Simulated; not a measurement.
# Lattice dynamics of LiBr (model cell, started as zinc blende), part 2 of 2

Aim: the vibrations of LiBr (model cell, started as zinc blende), their spectra, and whether the structure is stable.

DFT PBEsol, scalar-relativistic, plane waves, PAW.

So far. Step 3 (Tight relaxation): The forces vanish by symmetry and the pressure is 0.000 GPa, within the tolerances set. The cell now holds 24.48 Å³/atom. Step 4 (Linear response at the zone centre): Before it was imposed, the acoustic sum rule was missed by 1.1e-4 eV/Å² and the charge sum rule by 9.8e-6 e. Small misses are needed for a sound result but don't prove that mesh and cutoff are converged. The lowest optical mode is real, 291 cm⁻¹. The relaxed cell has a = 5.807 Å (conventional setting).

The structure was built from a prototype and need not be the compound's stable phase.

## Step 5: Phonons on a q mesh (continued)

Second derivatives of the energy by pair, one row for each kind of neighbour of each atom listed. Each entry sums the pair over the periodic images of the supercell that the q mesh stands for, and in a polar crystal it holds the long-range dipole part too. Force constants by pair, by row:

```
atom  neighbour  distance (Å)  third of the trace (eV/Å²)  along the pair's line (eV/Å²)
 Li1     itself             0                       2.382                              –
 Li1         Br         2.514                     -0.5821                         -1.406
 Li1         Li         4.106                     -0.0026                        -0.1821
 Li1         Br         4.815                     -0.0058                         0.0727
 Li1         Li         5.807                     -0.0011                        -0.0388
 Li1         Br         6.328                      0.0179                         0.0722
 Li1         Li         7.112                     -0.0096                        -0.0381
 Br2     itself             0                        2.87                              –
 Br2         Li         2.514                     -0.5821                         -1.406
 Br2         Br         4.106                     -0.0474                        -0.2482
 Br2         Li         4.815                     -0.0058                         0.0727
 Br2         Br         5.807                    -1.00e-4                        -0.0371
 Br2         Li         6.328                      0.0179                         0.0722
 Br2         Br         7.112                     -0.0059                        -0.0316
```

Harmonic thermodynamic functions per atom, from the density of states. Interpolated from a 4×4×4 q mesh. Thermodynamic functions, by row:

```
T (K)  F_vib (meV/atom)  S (J/mol-atom/K)  C_V (J/mol-atom/K)
    0             35.33                 0                   0
   50             33.97             6.998               9.193
  100             28.18             15.03               14.38
  200              5.93             27.23               20.53
  300            -27.09             36.04               22.72
  400            -68.04             42.72               23.63
  500            -115.2             48.05               24.09
  600            -167.3             52.46               24.34
  700            -223.7             56.23                24.5
  800            -283.7              59.5                24.6
  900            -346.9             62.41               24.67
 1000              -413             65.01               24.72
```

Harmonic mean-square displacement, third of the trace. Interpolated from a 4×4×4 q mesh. Mean square displacements, by row:

```
T (K)  Li1 U_eq (Å²)  Br2 U_eq (Å²)
    0        0.01001        0.00349
  100        0.01727        0.01148
  300           0.04        0.03312
  600        0.07722          0.066
```

Symmetry leaves 8 wavevectors to solve. The lowest mode among them, the acoustic zeros apart, lies at q = (0, 0, 0.25) and is real, 29.1 cm⁻¹.

## Step 6: Another isotope, element Br, natural mass 79.904 amu

An isotope changes the mass and not the force constants, so no new electronic calculation is needed; the shifts show which modes move this element.

The same force constants with the mass of Br changed from 79.904 to 80.916 u (phonopy, no LO-TO term). Both lists are sorted by frequency; levels can cross, so a row need not hold one and the same mode. Modes under 3 cm⁻¹ are left out. Isotope shifts, by row:

```
          q  rank  natural mass (cm⁻¹)  changed mass (cm⁻¹)
      0 0 0     4                291.4                291.3
      0 0 0     5                291.4                291.3
      0 0 0     6                291.4                291.3
   0 0 0.25     1                29.12                28.95
   0 0 0.25     2                29.12                28.95
   0 0 0.25     3                77.59                77.13
   0 0 0.25     4                290.3                290.2
   0 0 0.25     5                290.3                290.2
   0 0 0.25     6                  366                365.9
   0 0 -0.5     1                39.75                39.52
   0 0 -0.5     2                39.75                39.52
   0 0 -0.5     3                112.1                111.4
   0 0 -0.5     4                289.9                289.8
   0 0 -0.5     5                289.9                289.8
   0 0 -0.5     6                353.4                353.4
0 0.25 0.25     1                44.39                44.13
0 0.25 0.25     2                44.39                44.13
0 0.25 0.25     3                77.33                76.86
0 0.25 0.25     4                  288                287.9
0 0.25 0.25     5                  288                287.9
0 0.25 0.25     6                372.7                372.6
```

A mode of this element alone would shift by -0.63 %. The highest zone-centre frequency without the field goes from 291.4 to 291.3 cm⁻¹ (-0.0 %). The product of the frequency ratios over all optical modes at Γ is 0.999; the product rule, (m/m′)^(3k/2) (M′/M)^(3/2) with k = 1 such atoms and M the mass of the cell, gives 0.999.

## Step 7: Another isotope, element Li, natural mass 6.94 amu

The same for Li, from 6.94 to 6.02 u.

A mode of this element alone would shift by +7.41 %. The highest zone-centre frequency without the field goes from 291.4 to 311.3 cm⁻¹ (+6.8 %). The product of the frequency ratios over all optical modes at Γ is 1.220; the product rule, (m/m′)^(3k/2) (M′/M)^(3/2) with k = 1 such atoms and M the mass of the cell, gives 1.220.

## Step 8: Summary of results

| Item | Value |
| --- | --- |
| space group after relaxation (within 0.01 Å) | F-43m |
| volume per atom | 24.5 Å³ |
| gap on the k-mesh | 4.86 eV |
| highest optical mode at the zone centre (no LO-TO term) | 291 cm⁻¹ |
| top of the zone-centre spectrum with the field | 377 cm⁻¹ |
| lowest optical zone-centre mode | 291 cm⁻¹ |
| mean high-frequency dielectric constant | 2.84 |
| mean static dielectric constant | 4.76 |
| largest Born charge (third of the trace) | 1.02 e |
| lowest mode on the q mesh (acoustic modes at Γ apart) | 29.1 cm⁻¹ |
| highest frequency on the path or at a solved wavevector | 377 cm⁻¹ |
| zero-point energy per atom | 35.3 meV |
| heat capacity at 300 K | 22.7 J/(mol atoms K) |
| vibrational entropy at 300 K | 36.0 J/(mol atoms K) |
| Debye temperature (second moment) | 422 K |
| imaginary modes on the 4×4×4 q mesh | none |

The structure is a minimum as far as tested: no mode is imaginary at the 8 irreducible wavevectors of the 4×4×4 mesh, and the softest away from the acoustic zeros lies at 29 cm⁻¹. Without the field, the optical modes at Γ form one degenerate level at 291 cm⁻¹. The highest mode in this list at Γ, 291.4 cm⁻¹, is mostly motion of Li (92 % of the kinetic energy). With the macroscopic field of the longitudinal modes the top of the zone-centre spectrum lies at 377 cm⁻¹, against 291 cm⁻¹ without it. Lattice motion raises the mean dielectric constant from 2.841 to 4.759. The strongest infrared line is at 291 cm⁻¹. Averaged over orientations, the strongest Raman line at 532 nm and 300 K is at 291 cm⁻¹, among the modes without the field; their longitudinal partners can be Raman active too. On the path and the mesh, the widest gap between branches runs from 112 to 285 cm⁻¹. The program warns that the interpolation holds no quadrupole term, so branches close to Γ can be off in this crystal. The starting cell was built on a prototype and not taken from a measurement, so the phase need not exist. These are harmonic frequencies at zero temperature: anharmonic shifts, linewidths and thermal expansion are left out.

The run (DFPT phonons, PBEsol, LiBr, 2 atoms, k-mesh 8×8×8, cutoff 420 eV, q-mesh 4×4×4) took 38 s on 4 threads of Arm Neoverse V2, shared host.

[Logs are printed without paths, hosts, clocks, repeated set-up lines and the standing remarks that a program may print on its own settings, such as how far it seeks lower states.]

[Hosts, paths, dates, database ids (printed as entryN), source tags and the programs' standing remarks are cut or masked in the printed files.]
